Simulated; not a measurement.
# Phonons of VGaGe in the AlB2 type, part 2 of 3

The plan: relax VGaGe in the AlB2 type, check its phonons, and, if the lattice is stable, compute its Eliashberg function and ρ(T).

DFT LDA, scalar-relativistic, plane waves, PAW; PAW set soft_1.

So far. Step 2 (Rough relaxation): The largest force is now zero by symmetry and the largest stress component 0.093 GPa. Step 3 (Relaxation): The largest force is now zero by symmetry and the largest stress component 0.037 GPa. The relaxed cell has a = 4.383, c = 2.524 Å (conventional setting).

The structure was built from a prototype and need not be the compound's stable phase.

## Step 4: Tight relaxation

No force is left; the cell is relaxed once more with another smearing and tight thresholds.

File input.yaml:

```yaml
crystal:
  lattice:
    - [4.3825798859, 0.0, 0.0]
    - [-2.1912899429, 3.7954255153, 0.0]
    - [0.0, 0.0, 2.5238297781]
  atoms:
    - { symbol: V, position: [0.0, 0.0, 0.0] }
    - { symbol: Ga, position: [0.3333333333, 0.6666666667, 0.5] }
    - { symbol: Ge, position: [0.6666666667, 0.3333333333, 0.5] }
kpoints:
  mp_grid: { grid: [9, 9, 12] }
hamiltonian:
  xc: lda
  pseudopotentials: { kind: paw, paw: { folder: soft_1 }, xc_functional: pbe }
scf:
  occupations: { method: methfessel_paxton, width: 0.2 }
output:
  forces: true
  stress: true
  eigenvalues: true
relax:
  adjacent_minimum: "off"
  f_tol: 0.001
  max_steps: 60
  cell: { stress_tol: 0.01 }
```

Launch:

```console
> dft run input.yaml --threads 4 --pin off --max-ram 12288MiB --backend cpu --events-out ev --progress --plain --runs-dir out
```

Numbers of over 12 decimals in the logs are rounded to 6 here.

Log:

```text
[the first part of the log is left out]
  E_paw        = -4924.764090  (= ΣΔE_a)
  E_vpaw       = -919.306635  (= ΣTr[D̂ρ^β])
  E_aug_tail   = 0.000775  (compensation charges beyond the density's cutoff)
  E_ewald      = -4596.366861
  E_core_change = 3.982958  (= ΣΔE_core)
  E_smearing   = 0.002918  (= −TS)
  E_closure    = 0.000000  (closes the sum)
  Σ components = -10783.003986   (vs F -10783.003986, Δ=0.00e0)
[...]
--- Stress (GPa, compression-positive) ---
        0.001003       0.000000      -0.000000
        0.000000       0.001003      -0.000000
       -0.000000      -0.000000       0.002165
  P = ⅓ Tr σ = 0.0014 GPa (0.014 kbar)
--- Band table (eV; the first three rows and the last of 84) ---
[...]
--- Relaxed structure (3 steps of the walk, 3 accepted, 1 SCFs on fresh bases) ---
[...]
cell:  # Å, volume = 41.9879 Å³
    - [4.383275, -2.8872175519882816e-11, 0]
    - [-2.191638, 3.796028, 0]
    - [0, 0, 2.523455]
  atoms:
    - { symbol: V, position: [0, 0, 0] }
    - { symbol: Ga, position: [0.333333, 0.666667, 0.5] }
    - { symbol: Ge, position: [0.666667, 0.333333, 0.5] }
```

Elapsed: 10 s, on 4 threads of Arm Neoverse V1, shared host; peak memory 0.46 GiB; 40 s of CPU time.

Little changed from the start: no atom moved by 0.005 Å and no cell edge by 0.1 %.

This step gave:

| Quantity | Value |
| --- | --- |
| pressure | 0.001390 GPa |
| volume per atom | 14.00 Å³/atom |

The largest force is now zero by symmetry and the largest stress component 0.0022 GPa, small enough for phonons.

## Step 5: Phonons: q 2×2×2, k 4×4×6

Before any scattering is computed, the phonons show whether the structure is a minimum.

File input.yaml:

```yaml
crystal:
  lattice:
    - [4.3832754853, 0.0, 0.0]
    - [-2.1916377426, 3.7960279221, 0.0]
    - [0.0, 0.0, 2.523455066]
  atoms:
    - { symbol: V, position: [0.0, 0.0, 0.0] }
    - { symbol: Ga, position: [0.3333333333, 0.6666666667, 0.5] }
    - { symbol: Ge, position: [0.6666666667, 0.3333333333, 0.5] }
kpoints:
  mp_grid: { grid: [4, 4, 6] }
hamiltonian:
  xc: lda
  pseudopotentials: { kind: paw, paw: { folder: soft_1 }, xc_functional: pbe }
scf:
  occupations: { method: methfessel_paxton, width: 0.2 }
output:
  eigenvalues: true
phonons:
  method: dfpt
  qmesh: [2, 2, 2]
  temperatures: { t_max: 1000, t_step: 50 }
  qpath:
    path:
      - [[0.0, 0.0, 0.0], [0.5, 0.0, 0.0], [0.33333333, 0.33333333, 0.0], [0.0, 0.0, 0.0], [0.0, 0.0, 0.5], [0.5, 0.0, 0.5], [0.33333333, 0.33333333, 0.5], [0.0, 0.0, 0.5]]
      - [[0.5, 0.0, 0.5], [0.5, 0.0, 0.0]]
      - [[0.33333333, 0.33333333, 0.5], [0.33333333, 0.33333333, 0.0]]
    npoints: 10
```

Log:

```text
Warning: phonons: the dynamical matrix that this run interpolates holds no multipole term above the dipole-dipole one, and a site of this crystal is no centre of inversion, so its interpolated transverse optical and acoustic branches and sound speeds can stay off near Gamma, and the density of states and the thermodynamics with them. What a run solves at a wave vector of phonons.qpoints, Gamma apart, where the deck admits one, is free of this, and under fd what a larger phonons.supercell samples
[...]
Crystal: 3 atoms, lattice volume = 41.988 Å³
Basis set: ecut = 420 eV, 855 PW (Γ), exchange–correlation on 60×60×36 points (8 copies of the dense FFT grid, shifted against one another)
Bands: 24, of which v1, the nominal top of the filled ones, is band 20 counted from 1 (19 counted from 0)
Symmetry: 12 space group operations
k-points: 16 of 96 (time reversal used)
[...]
SCF iter   1: F=—  HF=-10784.169006 eV  |F-HF|=—  |Δ(HF+E_count)|=         —  Δρ=9.71e-2  dr2=8.31e0  ethr=3.10e-3  ⟨swp⟩=4.1  Hψ=1371  notcnv=0
[...]
SCF iter  11: F=-10783.011592 eV  HF=-10783.011592 eV  |F-HF|=7.28e-12  |Δ(HF+E_count)|=  1.82e-11  S|Δr|=    0.00e0  Δρ=1.29e-7  dr2=3.51e-12  ethr=1.00e-12  ⟨swp⟩=5.4  Hψ=1659  notcnv=0
SCF 1 converged in 11 iterations: F = -10783.011592 eV  dr2 = 3.51e-12
[...]
SCF iter   1: F=—  HF=-10783.011592 eV  |F-HF|=—  |Δ(HF+E_count)|=         —  Δρ=1.40e-7  dr2=3.27e-12  ethr=6.02e-9  ⟨swp⟩=3.1  Hψ=2601  notcnv=0
eigensolver tolerance schedule: the retry pair's looser diagonalisation over-reported the residual by 737512.67 of it (diagonalisation noise at an unbounded share of the residual, at the tolerance the schedule requests for it); recorded, not acted on — ethr = c·dr2/N_el stays at c = 1.0e-1
[...]
SCF iter   2: F=-10783.011592 eV  HF=-10783.011592 eV  |F-HF|=1.82e-12  |Δ(HF+E_count)|=  2.96e-10  S|Δr|=    0.00e0  Δρ=5.57e-8  dr2=1.10e-12  ethr=1.00e-12  ⟨swp⟩=4.9  Hψ=1399  notcnv=0
SCF 2 converged in 2 iterations: F = -10783.011592 eV  dr2 = 1.10e-12
phonons: the bands overlap, so this run is a metal and interpolates without the dipole-dipole term. If the crystal is really an insulator or semiconductor, its LO-TO splitting is missing
NSCF: frozen V_eff on 16 k-points
[...]
DFPT response loops at q = (0, 0, 0) (fractional): preconditioner auto → Kerker (q_TF=auto, 2.706 Å⁻¹) (partly filled bands, converged f_vac=0.000); β = 1.00, the filter's whole step (`scf.mixing.beta` (0.50) is not read by the response loops under this deck's `scf.mixing.preconditioner`; to damp them name `kerker` or `kerker_dos`, under which they read `scf.mixing.beta`, and type it under 1.00, their step now; both keys bind the ground state too); Broyden in place of MSR1
[...]
SCF converged after 11 iterations
Stability not checked: this state was not tested for a lower state beside it, because cold or Methfessel-Paxton smearing, or corrected tetrahedra, fill the levels in a way that the test cannot read (fill_not_monotonic; see scf.lower_state_search)
Free energy (F): -10783.011592 eV
[...]
Internal energy: -10782.998215 eV  (E = F + TS)
E sigma→0 (E₀):  -10783.008248 eV
Entropy (-TS):   -0.013377 eV (-4.459 meV/atom)
Fermi energy:    15.327406 eV
[...]
--- Band table (eV; the first three rows and the last of 16) ---
  k-point 0: bands = [... 16 lower, 10.6564, 10.7939, 13.1813, 15.2063, 15.2063, 17.0245, 17.0245, 18.0866]
  k-point 1: bands = [... 16 lower, 11.2914, 11.3760, 13.8986, 14.5184, 14.5184, 17.8069, 17.8069, 18.1711]
  k-point 2: bands = [... 16 lower, 12.9957, 12.9957, 13.1691, 13.6102, 13.6102, 17.4202, 17.4202, 17.4381]
  k-point 15: bands = [... 16 lower, 10.3313, 12.2090, 12.7221, 15.2083, 15.7924, 15.9860, 16.7631, 16.7858]
--- Phonons (Γ-DFPT): 6 representative perturbations + reference (Σ response iterations 18) ---
  ASR residual: 1.328e-4 → 0.000e0 eV/Å²; symmetrization residual: 4.671e-6 eV/Å²
  ASR residual per site (eV/Å²): 3.85e-5 1.33e-4 4.13e-5
  Γ frequencies (cm⁻¹): 0.00 0.00 0.00 77.64 105.53 116.64 116.64 217.24 217.24
--- Phonons (arbitrary-q DFPT): 4 irreducible q on the 2×2×2 mesh ---
  q = [0.0000, 0.0000, 0.0000] (star 1, of the zone-centre solve; hermiticity 1.34e-6, symmetrization 3.67e-10): -0.00 -0.00 0.00 77.64 105.53 116.64 116.64 217.24 217.24
  q = [0.0000, 0.0000, -0.5000] (star 1, 6 solved perturbations in 132 linear systems a pass and spin channel, the states on 28 of 96 k-point pairs; hermiticity 6.03e-7, symmetrization 9.18e-10): 89.65 89.65 213.42 213.42 215.47 229.57 231.47 231.47 256.13
  q = [0.0000, -0.5000, 0.0000] (star 3, 9 solved perturbations on 28 of 96 k-point pairs; hermiticity 1.81e-6, symmetrization 2.73e-10): -72.12 68.37 69.59 85.27 114.24 146.60 150.92 215.25 249.44
[...]
sum rule: each row above includes the acoustic sum rule's correction from the zone centre's row sums; it moved no ω² by more than (0.72 cm⁻¹)²
  mesh force constants: q→R imaginary residual 1.86e-17; ASR residual 1.328e-4 → 0.000e0 eV/Å²; symmetrization residual 7.105e-15 eV/Å²
  interpolated dispersion: 93 rows × 9 modes
  density of states and harmonic sums: on the 16×16×24 q-mesh, interpolated from the force constants of a 2×2×2 supercell (no non-analytic term)
  largest difference from the sums on the solved wave vectors: F 1.03e-1 eV, S 1.53e-4 and C_V 4.99e-5 eV/K
  zero-point energy: 0.086578 eV/cell   skipped modes (ω ≤ 0): 74, of them read as no rigid motion or as one in doubt: 71 (1.714e-1 modes/cell left out, lowest -79.12 cm⁻¹)   left out of the sums: 1.91e-2 of the cell's modes: C_V's classical limit lies that fraction below 3 k_B per atom; for a crystal, a wire or a layer, F and S can be off by more, and a phonons.interpolated_qmesh denser along its periods is the remedy for the sampling
```

The job ended after 29 s (4 threads; peak memory 0.52 GiB; 1.8 min of CPU time).

The column dr2 measures how far the density is from self-consistency, as an energy; F and HF (Harris–Foulkes) agree once it is small.

This step gave:

| Property | Result |
| --- | --- |
| share of imaginary modes in the plain interpolation between solved wavevectors | 0.0189 |
| highest frequency, solved or plainly interpolated | 270.3 cm⁻¹ |

Solved on the 2×2×2 mesh alone; all other wavevectors are interpolated. The phonon branches at the labelled points (cm⁻¹):

| point | branch 1 | branch 2 | branch 3 | branch 4 | branch 5 | branch 6 | branch 7 | branch 8 | branch 9 |
| --- | --- | --- | --- | --- | --- | --- | --- | --- | --- |
| Γ | 0 | 0 | 0 | 78 | 106 | 117 | 117 | 217 | 217 |
| halfway | -32 | 46 | 70 | 90 | 90 | 123 | 135 | 219 | 233 |
| M | -72 | 68 | 70 | 85 | 114 | 147 | 151 | 215 | 249 |
| halfway | -76 | 68 | 70 | 84 | 121 | 142 | 164 | 212 | 249 |
| K | -80 | 71 | 71 | 83 | 126 | 137 | 188 | 199 | 249 |
| halfway | -42 | 48 | 70 | 88 | 106 | 124 | 139 | 220 | 236 |
| Γ | 0 | 0 | 0 | 78 | 106 | 117 | 117 | 217 | 217 |
| halfway | 72 | 72 | 160 | 173 | 180 | 180 | 188 | 216 | 216 |
| A | 90 | 90 | 213 | 213 | 216 | 230 | 232 | 232 | 256 |
| halfway | 75 | 109 | 195 | 195 | 200 | 210 | 219 | 232 | 267 |
| L | 60 | 133 | 151 | 169 | 175 | 205 | 223 | 235 | 270 |
| halfway | 53 | 144 | 151 | 168 | 169 | 191 | 230 | 240 | 264 |
| H | 47 | 155 | 159 | 165 | 168 | 168 | 233 | 249 | 255 |
| halfway | 70 | 116 | 186 | 192 | 194 | 203 | 223 | 235 | 267 |
| A | 90 | 90 | 213 | 213 | 216 | 230 | 232 | 232 | 256 |
| jump to L | 60 | 133 | 151 | 169 | 175 | 205 | 223 | 235 | 270 |
| halfway | 64 | 112 | 128 | 143 | 148 | 175 | 206 | 214 | 237 |
| M | -72 | 68 | 70 | 85 | 114 | 147 | 151 | 215 | 249 |
| jump to H | 47 | 155 | 159 | 165 | 168 | 168 | 233 | 249 | 255 |
| halfway | 60 | 107 | 124 | 133 | 174 | 177 | 200 | 206 | 241 |
| K | -80 | 71 | 71 | 83 | 126 | 137 | 188 | 199 | 249 |

The phonon branches as a text plot (rows in cm⁻¹):

```
    263 |                       ********* ********
    248 |    *******           *        ***       *  ******  ****
    234 |  **       **        * ***************** ***    ****
    219 |*******   ********************     ******* * ***
    205 |       ***          ***  ******    ***  *****      ** **
    190 |        *          ***    **      **      * *       ****
    176 |       * *         **      *********       *    *****
    161 |      *           **        *  ****     **      **  **
    146 |   *****  **     **          ***        ***********  ***
    132 | ***    ** ***   **         ***   **    ****       *  **
    117 |*** ****  *******          *               ** **   ***
    103 |** *         *** *       **         *        *     * **
     88 |  ***********   *    *****           ***    ****      **
     73 |****************   **     **        *        ***    ****
     59 | * **     **     **         ***   **    *****     ***
     44 |  *         *   *              ***              **
     30 | *           **                                      *
     15 |*             * *
      1 |*             **
    -14 | **          *
    -29 |            *
    -43 |   *                                         *
    -58 |           *                                          *
    -72 |    *******                                   **       *
         Γ    M  K      Γ       A     L  H     A|L     M|H      K
```

Lowest modes at the softest wavevector of the mesh. The modes at q = (0.000, 0.500, 0.000) (shares of kinetic energy by element, %) (negative means imaginary):

| mode | frequency (cm⁻¹) | V % | Ga % | Ge % |
| --- | --- | --- | --- | --- |
| 1 | -72.1 | 96 | 3 | 0 |
| 2 | 68.4 | 0 | 50 | 50 |
| 3 | 69.6 | 1 | 3 | 97 |
| 4 | 85.3 | 3 | 94 | 3 |
| 5 | 114.2 | 98 | 2 | 0 |
| 6 | 146.6 | 88 | 4 | 8 |

Displacements in mode 1 (-72.1 cm⁻¹), the largest set to 1, in the home cell:
```
V1   0.00  0.00  1.00
Ga2  0.00  0.00 -0.16
Ge3  0.00  0.00  0.04
```

Displacements in mode 4 (85.3 cm⁻¹), the largest set to 1, in the home cell:
```
V1   0.00  0.00 -0.21
Ga2  0.00  0.00 -1.00
Ge3  0.00  0.00 -0.18
```

Among the solved wavevectors the lowest mode, translations apart, is -72.1 cm⁻¹, imaginary.

(Continued in part 3 of 3.)

[Logs are printed without paths, hosts, clocks, repeated set-up lines and the standing remarks that a program may print on its own settings, such as how far it seeks lower states.]

[Hosts, paths, dates, database ids (printed as entryN), source tags and the programs' standing remarks are cut or masked in the printed files.]
